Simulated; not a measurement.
# Decaying states in the gap of HfZrN2Cl2, part 2 of 3

Wanted: the relaxed cell of HfZrN2Cl2, its band edges and its decay constants. It is built by putting Zr for part of the Hf in the HfNCl structure of space group R-3m, with the volume rescaled by atomic radii. The parent structure comes from the Materials Project.

PBE DFT, plane waves, PAW files (the session's first sound run).

So far. Step 2 (Cell and atoms at rest): The largest force component on a free atom ends at 0.0024 eV/Å.

The structure was built from a prototype and need not be the compound's stable phase.

**3. Band edges**

The energy window and the wavevectors of the next steps follow from the band edges, so these are searched first, off the mesh as well.

Contents of input.yaml:

```yaml
crystal:
  lattice:
    - [1.8068593248, 1.0431907175, 10.2201847368]
    - [-1.8068593248, 1.0431907175, 10.2201847368]
    - [0.0, -2.0863814351, 10.2201847368]
  atoms:
    - { symbol: Zr, position: [0.8760706854, 0.8760706854, 0.8760706854] }
    - { symbol: Hf, position: [0.1241563022, 0.1241563022, 0.1241563022] }
    - { symbol: "N", position: [0.8049567488, 0.8049567488, 0.8049567488] }
    - { symbol: "N", position: [0.1944966096, 0.1944966096, 0.1944966096] }
    - { symbol: Cl, position: [0.6019504422, 0.6019504422, 0.6019504422] }
    - { symbol: Cl, position: [0.3983692118, 0.3983692118, 0.3983692118] }
kpoints:
  mp_grid: { grid: [8, 8, 8] }
  band_path: { path: [VBM, CBM], npoints: 30 }
scf:
  occupations: { method: fixed }
hamiltonian:
  xc: pbe
output:
  eigenvalues: true
  write_potential: true
  write_density: true
  volumetric_format: npy
  elf: true
```

Launch:

```sh
$ dft run input.yaml --threads 2 --pin off --max-ram 4096MiB --backend cpu --events-out ev --progress --plain --runs-dir out
```

Numbers of over 12 decimals in the logs are rounded to 6 here.

What it wrote:

```text
[...]
Crystal: 6 atoms, lattice volume = 115.584 Å³
Basis set: ecut = 420 eV, 2243 PW (Γ), FFT grids on a1−a2, a2, −a2+a3
Bands: 38, of which v1, the nominal top of the filled ones, is band 31 counted from 1 (30 counted from 0)
Symmetry: 6 space group operations
[...]
k-points: 65 of 512 (time reversal used)
[...]
SCF iter   1: F=—  HF=-22843.147450 eV  |F-HF|=—  |Δ(HF+E_count)|=         —  Δρ=2.95e-3  dr2=2.71e-2  ethr=1.77e-3  ⟨swp⟩=5.0  Hψ=8034  notcnv=0  defer=318
[...]
SCF iter   8: F=-22843.143340 eV  HF=-22843.143340 eV  |F-HF|=9.03e-8  |Δ(HF+E_count)|=   3.30e-7  Δρ=7.74e-6  dr2=9.43e-8  ethr=1.61e-10  ⟨swp⟩=11.3  Hψ=9131  notcnv=0
SCF 1 converged in 8 iterations: F = -22843.143340 eV  dr2 = 9.43e-8
[...]
NSCF: frozen V_eff on 32 k-points
[...]
SCF converged after 8 iterations
Free energy (F): -22843.143340 eV
[...]
Internal energy: -22843.143340 eV  (E = F + TS)
E sigma→0 (E₀):  -22843.143340 eV
Fermi energy:    7.704257 eV
[...]
--- Band table (eV; the first three rows and the last of 65) ---
  k-point 0: bands = [... 27 lower, 6.3319, 6.3884, 6.3884, 7.7043, 10.7307, 10.7307, 11.4315, 11.9489, ... 3 higher]
  k-point 1: bands = [... 27 lower, 6.0731, 6.1178, 6.3802, 7.5919, 10.8371, 10.8779, 11.5019, 12.0637, ... 3 higher]
  k-point 2: bands = [... 27 lower, 5.8255, 6.0235, 6.3368, 7.2561, 11.0646, 11.1569, 11.9233, 12.3126, ... 3 higher]
  k-point 64: bands = [... 27 lower, 6.3243, 6.3972, 6.3972, 7.5921, 10.7307, 10.7307, 11.4434, 11.9433, ... 3 higher]
```

Wall time 30 s (2 threads of Intel Xeon Platinum 8559C (Emerald Rapids), shared host); peak memory 0.57 GiB; 58 s of CPU time.

Numbers from this step:

```yaml
fermi_energy: 7.704 eV
gap_on_the_k_mesh: 2.149 eV
gap_on_path: 2.029 eV, by band count; negative where bands overlap
direct_gap_on_path: 2.261 eV
edge_places_on_path: 0, 1.156 1/A along the path
```

The electronic bands at the labelled points (eV, zero at the Fermi level (highest filled level under fixed occupations); v1 is the highest filled band, c1 the lowest empty one):

```csv
point,v4,v3,v2,v1,c1,c2,c3,c4
VBM,-1.37,-1.32,-1.32,0.00,3.03,3.03,3.73,4.24
halfway,-1.77,-1.60,-1.45,-0.51,3.21,3.76,4.36,4.58
CBM,-2.09,-1.42,-1.36,-0.23,2.03,3.26,4.60,5.19
```

ELF in the ac plane of the cell as run, not the conventional one, at fractional y = 0.124, with atoms of Hf within 0.2 Å of it. It is the smooth field of the valence electrons, not physical close to the nuclei.

Ten even steps from '_' (0.00) to '@' (0.85), each cell a mean:
```
________..--##@@@@**::::++**++--::..__..::....____________
______......::==####==....--==------::....::::..__________
______..::::::..::==++--....::::::--++==::..----::..______
________::--++==::..::::::::::::....==****--::::--::..____
________..--++****==::....::--==--....++####==::::--::..__
__________..==**%%%%**--....::++**==::..==%%%%++::::--::..
____________::++##%%@@%%++::..--**##++::..==##%%++::..::::
..____________::++%%@@@@@@**::..==####**--..--**##++::....
..______________::**%%@@@@@@##--::==####**--..::==++==....
__________________::++%%@@@@@@%%==::--**##**--....----::..
..__________________::++%%@@@@@@%%++::::++**++--....::--::
::..__________________..++%%@@@@@@@@**::..--====::::::----
**++--..________________..==##@@@@@@@@**::....::::::::==**
%%%%##++::______....________--##@@@@@@@@##::....::....::++
**@@@@@@##==..__......________::**%%@@@@@@##::..::--::..::
::**@@%%@@%%++..____......______..++##%%@@@@**::..==++++::
==--**%%##%%@@**::____....________..--**%%%%%%**::::**%%##
@@##==**%%****%%##--__________________::++**####==..::##@@
@@@@%%++**%%++++%%##--..________________..--++++++--..--##
%%@@@@@@**++%%****%%%%==..__________________..------::..--
--%%@@@@@@**++##%%%%@@%%==..____________________........__
__--##@@@@@@##==**%%@@@@##--______________________________
____::**@@@@@@##--++%%@@@@**::____________________________
______..++%%@@@@##--==##%%##==..____......________________
```
Columns run along a (10.4 Å), rows up along c (10.4 Å). Atoms in or near the plane, at fractional coordinates: Hf at (0.12, 0.12).

Electrostatic potential energy in the ac plane of the cell as run, not the conventional one, at fractional y = 0.124, with atoms of Hf within 0.2 Å of it. With pseudopotentials it is smooth inside the atoms' cores, unlike the true potential.

Values in eV, 13 rows by 16 columns, each cell a mean:
```
 14  13   7 -10 -27 -17   4   8   2  -2   4  10  13  14  14  14
 14  14  13  10   1 -11  -5   6   8  -2 -11  -2   9  12  14  14
 14  14  14  13  11   7   2   4   8   8  -4 -19  -8   7  12  14
 14  14  14  14  12   9   8   8   8  10   9  -2 -19 -10   5  12
 11  13  14  14  14  12   7   6  10  10  10   9   2 -11  -7   5
  7  11  13  14  14  14  12   4   3   9  10   9   9   6  -1  -1
  4   9  12  13  14  14  14  12   5   2   8   8   6   7   8   5
  3   0   9  12  13  14  14  14  13   9   6   8   5  -2   0   7
  1 -11 -18   5  12  13  14  14  14  14  12   9   9   1 -16 -15
-27  -8 -16 -28  -1  12  13  13  14  14  14  13  12   9  -3 -27
-28 -28 -15 -13 -29  -5  11  12  13  14  14  14  14  13  10  -4
 -1 -24 -28 -20  -6 -19  -1   9  11  13  14  14  14  14  13  11
 12   3 -20 -31 -22   2   2   4   5   8  12  13  14  14  14  14
```
Columns run along a (10.4 Å; values clipped at the 3rd and 97th percentile), rows up along c (10.4 Å). Atoms in or near the plane, at fractional coordinates: Hf at (0.12, 0.12).

Valence density in the ac plane of the cell as run, not the conventional one, at fractional y = 0.124, with atoms of Hf within 0.2 Å of it. It is the smooth field of the valence electrons, not physical close to the nuclei.

Ten steps, logarithmic in the rise over the least value, from '_' (0 e/Å³) to '@' (30 e/Å³), each cell a mean:
```
__________::++####++::....::::::....______________________
____________..==++++==::........::::....__________________
______________..::--==--..........::::::..________________
________________....::::::..........::----::..____________
________________..................__..::----::..__________
________________....................__..::----::..________
__________________........__..............::----::..______
__________________....::::....__............::----::..____
____________________....::::....__..............::--::..__
______________________..::::::....__..........__..::::::..
..______________________..::::::::..__................::..
....______________________....::::::..____..............::
::::..________________________..::::::....__............::
::--::..________________________..::::::........::........
::------::..______________________....::........::--::....
..::--====::..________________________............--====--
==::::==++==--..________________________..........::==****
##**--::==++++==::____________________________..__..::++##
%%%%##==--==++++==::..______________________________..::**
**@@@@%%++----++++==::..________________________________::
::**@@@@@@**----======::..________________________________
__::**%%@@@@**--::--==--::..______________________________
____..++%%@@%%**--::------::..____________________________
______..==##%%%%**::..::::::::..__________________________
```
Columns run along a (10.4 Å), rows up along c (10.4 Å). Atoms in or near the plane, at fractional coordinates: Hf at (0.12, 0.12).

The searched edges give 2.03 eV, under the 2.15 eV of the mesh, which misses an edge.

**4. Complex bands**

This step: PBE DFT, plane waves, PAW files; complex bands by layer matching along the plane's normal.

The same crystal is laid in a cell whose first two vectors span the (101) plane (indices of the standard conventional cell, whose axes can be ordered otherwise than in the bulk input). At fixed energy and wavevector in the plane the solver finds all kz, real and complex. A few wavevectors are listed, (0, 0) and (0.0781, 0.3307) in units of the plane's reciprocal vectors; the slowest state needn't be among them.

Contents of input.yaml:

```yaml
crystal:
  lattice:
    - [10.430971362, 0.0, 0.0]
    - [0.625970584, 3.559090236, 0.0]
    - [0.625970584, 1.724497459, 3.113395545]
  atoms:
    - { symbol: Zr, position: [0.6282120562, 0.1239293146, 0.1239293146] }
    - { symbol: Hf, position: [0.3724689066, 0.8758436978, 0.8758436978] }
    - { symbol: "N", position: [0.4148702464, 0.1950432512, 0.1950432512] }
    - { symbol: "N", position: [0.5834898288, 0.8055033904, 0.8055033904] }
    - { symbol: Cl, position: [0.8058513266, 0.3980495578, 0.3980495578] }
    - { symbol: Cl, position: [0.1951076354, 0.6016307882, 0.6016307882] }
kpoints:
  mp_grid: { grid: [8, 8, 8] }
scf:
  occupations: { method: fixed }
hamiltonian:
  xc: pbe
output:
  eigenvalues: true
  transmission:
    leads: [[0, 0]]
    kpoints: [[0.0, 0.0], [0.0781, 0.3307]]
    e_range: [-1.0, 3.03]
    de: 0.08
```

What it wrote:

```text
[...]
Crystal: 6 atoms, lattice volume = 115.584 Å³
Basis set: ecut = 420 eV, 2243 PW (Γ)
Bands: 38, of which v1, the nominal top of the filled ones, is band 31 counted from 1 (30 counted from 0)
Symmetry: 6 space group operations
[...]
k-points: 65 of 512 (time reversal used)
[...]
SCF iter   1: F=—  HF=-22843.147431 eV  |F-HF|=—  |Δ(HF+E_count)|=         —  Δρ=2.95e-3  dr2=2.71e-2  ethr=1.77e-3  ⟨swp⟩=5.0  Hψ=8064  notcnv=0  defer=320
[...]
SCF iter   8: F=-22843.143340 eV  HF=-22843.143340 eV  |F-HF|=9.33e-8  |Δ(HF+E_count)|=   3.29e-7  Δρ=7.89e-6  dr2=9.70e-8  ethr=1.61e-10  ⟨swp⟩=11.3  Hψ=9125  notcnv=0
SCF 1 converged in 8 iterations: F = -22843.143340 eV  dr2 = 9.70e-8
[...]
transmission: 6 of 12 steps passed
transmission: 12 of 12 steps passed
SCF converged after 8 iterations
Free energy (F): -22843.143340 eV
[...]
Internal energy: -22843.143340 eV  (E = F + TS)
E sigma→0 (E₀):  -22843.143340 eV
Fermi energy:    7.704258 eV
[...]
--- Band table (eV; the first three rows and the last of 65) ---
  k-point 0: bands = [... 27 lower, 6.3319, 6.3884, 6.3884, 7.7043, 10.7307, 10.7307, 11.4315, 11.9489, ... 3 higher]
  k-point 1: bands = [... 27 lower, 6.0731, 6.1178, 6.3802, 7.5919, 10.8371, 10.8778, 11.5019, 12.0637, ... 3 higher]
  k-point 2: bands = [... 27 lower, 5.8255, 6.0235, 6.3368, 7.2561, 11.0646, 11.1569, 11.9233, 12.3126, ... 3 higher]
  k-point 64: bands = [... 27 lower, 6.3243, 6.3972, 6.3972, 7.5921, 10.7307, 10.7307, 11.4434, 11.9433, ... 3 higher]
--- Transmission ---
  basis      : 325 plane waves across, 6 finite elements along
  points     : 2, as listed
  energies   : 51 from -1.000000 to 3.000000 eV about the Fermi level, 0.080000 eV apart; the leads are filled to 1.074678 eV, and channels, transmission and decay are at 1.080000 eV
  crystal 0  : Cl2N2Hf1Zr1, at the sites [0, 0], period 3.1134 Å: whole cells are its period
    offset         : up to 0.0000 Å between an atom of the period and one for which it stands
    channels       : 0.000000e0 a spin
    conductance    : none, the energies end too early or step too widely for 300 K: set another output.transmission.e_range or a lower de, or, where they end at an eighth of basis.ecutwfc, a higher one
    slowest decay  : 0.3755 /Å at (0.0000, 0.0000)
```

It took 62 s on 2 threads; peak memory 1.1 GiB.

Numbers from this step:

```yaml
level_to_which_the_leads_are_filled: 1.075 eV from the Fermi level
decay_constant_at_the_filling_level_zone_centre: 0.3755 Å⁻¹
decay_constant_at_the_filling_level_slowest_listed_point: 0.3755 Å⁻¹
```

K parallel (0, 0); values up to 1.5 1/Å, a degenerate pair printed once or twice; energies at which all values exceed this have no row. The Im kz of the slowest decaying states by energy, zero at the highest filled level on the SCF mesh:

| energy (eV) | decay 1 (Å⁻¹) | decay 2 (Å⁻¹) | decay 3 (Å⁻¹) | decay 4 (Å⁻¹) |
| --- | --- | --- | --- | --- |
| -1.00 | 0.189 | 0.292 | 0.337 | 0.365 |
| -0.84 | 0.205 | 0.240 | 0.280 | 0.356 |
| -0.68 | 0.118 | 0.222 | 0.224 | 0.276 |
| -0.52 | 0.191 | 0.234 | 0.305 | 0.354 |
| -0.36 | 0.237 | 0.240 | 0.329 | 0.398 |
| -0.20 | 0.239 | 0.271 | 0.350 | 0.422 |
| -0.04 | 0.215 | 0.297 | 0.369 | 0.438 |
| 0.12 | 0.224 | 0.319 | 0.385 | 0.448 |
| 0.28 | 0.280 | 0.337 | 0.400 | 0.454 |
| 0.44 | 0.315 | 0.352 | 0.412 | 0.457 |
| 0.60 | 0.340 | 0.365 | 0.422 | 0.454 |
| 0.76 | 0.356 | 0.375 | 0.428 | 0.444 |
| 0.92 | 0.368 | 0.384 | 0.432 | 0.433 |
| 1.08 | 0.376 | 0.392 | 0.422 | 0.433 |
| 1.24 | 0.381 | 0.398 | 0.410 | 0.431 |
| 1.40 | 0.385 | 0.398 | 0.402 | 0.425 |
| 1.56 | 0.385 | 0.388 | 0.406 | 0.417 |
| 1.72 | 0.372 | 0.392 | 0.404 | 0.409 |
| 1.88 | 0.358 | 0.384 | 0.396 | 0.410 |
| 2.04 | 0.343 | 0.361 | 0.400 | 0.410 |
| 2.20 | 0.326 | 0.340 | 0.401 | 0.410 |
| 2.36 | 0.308 | 0.318 | 0.400 | 0.408 |
| 2.52 | 0.287 | 0.291 | 0.398 | 0.406 |
| 2.68 | 0.256 | 0.264 | 0.368 | 0.392 |
| 2.84 | 0.204 | 0.237 | 0.289 | 0.358 |
| 3.00 | 0.0868 | 0.117 | 0.205 | 0.315 |

K parallel (0.0781, 0.3307); values up to 1.5 1/Å, a degenerate pair printed once or twice; energies at which all values exceed this have no row. The Im kz of the slowest decaying states by energy, zero at the highest filled level on the SCF mesh:

| energy (eV) | decay 1 (Å⁻¹) | decay 2 (Å⁻¹) | decay 3 (Å⁻¹) | decay 4 (Å⁻¹) |
| --- | --- | --- | --- | --- |
| -1.00 | 0.252 | 0.263 | 0.401 | 0.423 |
| -0.84 | 0.111 | 0.120 | 0.259 | 0.269 |
| -0.60 | 0.231 | 0.257 | 0.447 | 0.453 |
| -0.36 | 0.279 | 0.342 | 0.358 | 0.457 |
| -0.20 | 0.103 | 0.370 | 0.378 | 0.394 |
| -0.04 | 0.250 | 0.404 | 0.419 | 0.428 |
| 0.20 | 0.398 | 0.400 | 0.431 | 0.446 |
| 0.44 | 0.419 | 0.421 | 0.449 | 0.465 |
| 0.60 | 0.428 | 0.430 | 0.458 | 0.461 |
| 0.76 | 0.434 | 0.434 | 0.458 | 0.465 |
| 1.00 | 0.429 | 0.437 | 0.458 | 0.466 |
| 1.24 | 0.402 | 0.441 | 0.461 | 0.467 |
| 1.40 | 0.347 | 0.463 | 0.467 | 0.473 |
| 1.56 | 0.288 | 0.464 | 0.466 | 0.474 |
| 1.80 | 0.196 | 0.461 | 0.463 | 0.469 |
| 2.04 | 0.449 | 0.461 | 0.462 | 0.479 |
| 2.20 | 0.434 | 0.453 | 0.463 | 0.472 |
| 2.36 | 0.397 | 0.444 | 0.446 | 0.462 |
| 2.60 | 0.329 | 0.388 | 0.425 | 0.443 |
| 2.84 | 0.261 | 0.311 | 0.401 | 0.417 |
| 3.00 | 0.206 | 0.239 | 0.380 | 0.394 |

At the listed wavevectors the last open channel is at -0.04 eV and the next at +2.04 eV on the grid. At +1.08 eV, the grid energy nearest the filling level (the middle of the gap on the SCF mesh), the slowest state at the listed wavevectors decays with κ = 0.376 Å⁻¹, its amplitude falling by e over 2.7 Å. Through 1 nm of this crystal that state's transmission falls by exp(−2 × 0.376 Å⁻¹ × 10 Å) = 5.5e-4.

**5. Decay over the two-dimensional zone**

The listed points could miss the slowest state, so one energy near mid-gap is solved on a mesh of 4×14.

input.yaml: that of step 4 with these lines changed.

```diff
@@ -20,6 +20,2 @@
   eigenvalues: true
-  transmission:
-    leads: [[0, 0]]
-    kpoints: [[0.0, 0.0], [0.0781, 0.3307]]
-    e_range: [-1.0, 3.03]
-    de: 0.08
+  transmission: { leads: [[0, 0]], kmesh: [4, 14], e_range: [1.01, 1.02], de: 0.05 }
```

What it wrote:

```text
[...]
Crystal: 6 atoms, lattice volume = 115.584 Å³
Basis set: ecut = 420 eV, 2243 PW (Γ)
Bands: 38, of which v1, the nominal top of the filled ones, is band 31 counted from 1 (30 counted from 0)
Symmetry: 6 space group operations
[...]
k-points: 65 of 512 (time reversal used)
[...]
SCF iter   1: F=—  HF=-22843.147431 eV  |F-HF|=—  |Δ(HF+E_count)|=         —  Δρ=2.95e-3  dr2=2.71e-2  ethr=1.77e-3  ⟨swp⟩=5.0  Hψ=8064  notcnv=0  defer=320
[...]
SCF iter   8: F=-22843.143340 eV  HF=-22843.143340 eV  |F-HF|=9.33e-8  |Δ(HF+E_count)|=   3.29e-7  Δρ=7.89e-6  dr2=9.70e-8  ethr=1.61e-10  ⟨swp⟩=11.3  Hψ=9125  notcnv=0
SCF 1 converged in 8 iterations: F = -22843.143340 eV  dr2 = 9.70e-8
[...]
transmission: 15 of 150 steps passed
transmission: 30 of 150 steps passed
[...]
transmission: 150 of 150 steps passed
SCF converged after 8 iterations
Free energy (F): -22843.143340 eV
[...]
Internal energy: -22843.143340 eV  (E = F + TS)
E sigma→0 (E₀):  -22843.143340 eV
Fermi energy:    7.704258 eV
[...]
--- Band table (eV; the first three rows and the last of 65) ---
  k-point 0: bands = [... 27 lower, 6.3319, 6.3884, 6.3884, 7.7043, 10.7307, 10.7307, 11.4315, 11.9489, ... 3 higher]
  k-point 1: bands = [... 27 lower, 6.0731, 6.1178, 6.3802, 7.5919, 10.8371, 10.8778, 11.5019, 12.0637, ... 3 higher]
  k-point 2: bands = [... 27 lower, 5.8255, 6.0235, 6.3368, 7.2561, 11.0646, 11.1569, 11.9233, 12.3126, ... 3 higher]
  k-point 64: bands = [... 27 lower, 6.3243, 6.3972, 6.3972, 7.5921, 10.7307, 10.7307, 11.4434, 11.9433, ... 3 higher]
--- Transmission ---
  basis      : 325 plane waves across, 5 finite elements along
  points     : 30, standing for a mesh of 4 x 14
  energies   : 1 from 1.010000 to 1.010000 eV about the Fermi level; the leads are filled to 1.074678 eV, and channels, transmission and decay are at 1.010000 eV
[...]
channels       : 0.000000e0 a spin
    conductance    : none, crystal 0 has no channel at the energies, or these end too early or step too widely for 300 K: set another output.transmission.e_range or a lower de, or, where they end at an eighth of basis.ecutwfc, a higher one
    slowest decay  : 0.3688 /Å at (0.2500, 0.0000)
```

Run time: 44 s. Hardware: 2 threads; peak memory 1.1 GiB.

Numbers from this step:

```yaml
least_decay_constant_on_the_mesh: 0.3688 Å⁻¹
```

Slowest decay constant (1/Å; 0 where a channel is open) over k1 and k2. At 1.0100 eV from the Fermi level.

Ten even steps from '_' (0.369) to '@' (0.508):
```
%%%%%%%%
**##++++
----::::
--::::::
::::::::
________
________
________
::::::::
--::::::
--::::--
**++++##
%%%%%%%%
@@@@@@@@
```
Columns: k1 (b1) from -0.5 to 0.25; rows upwards: k2 (b2) from -0.5 to 0.429.

The least value on the mesh is 0.369 Å⁻¹ at +1.01 eV. At that energy the listed points give about 0.372 Å⁻¹ by interpolation, so the mesh holds no clearly slower state.

(Part 2 of 3 ends here.)

[Logs are printed without paths, hosts, clocks, repeated set-up lines and the standing remarks that a program may print on its own settings, such as how far it seeks lower states.]

[Hosts, paths, dates, database ids (printed as entryN), source tags and the programs' standing remarks are cut or masked in the printed files.]
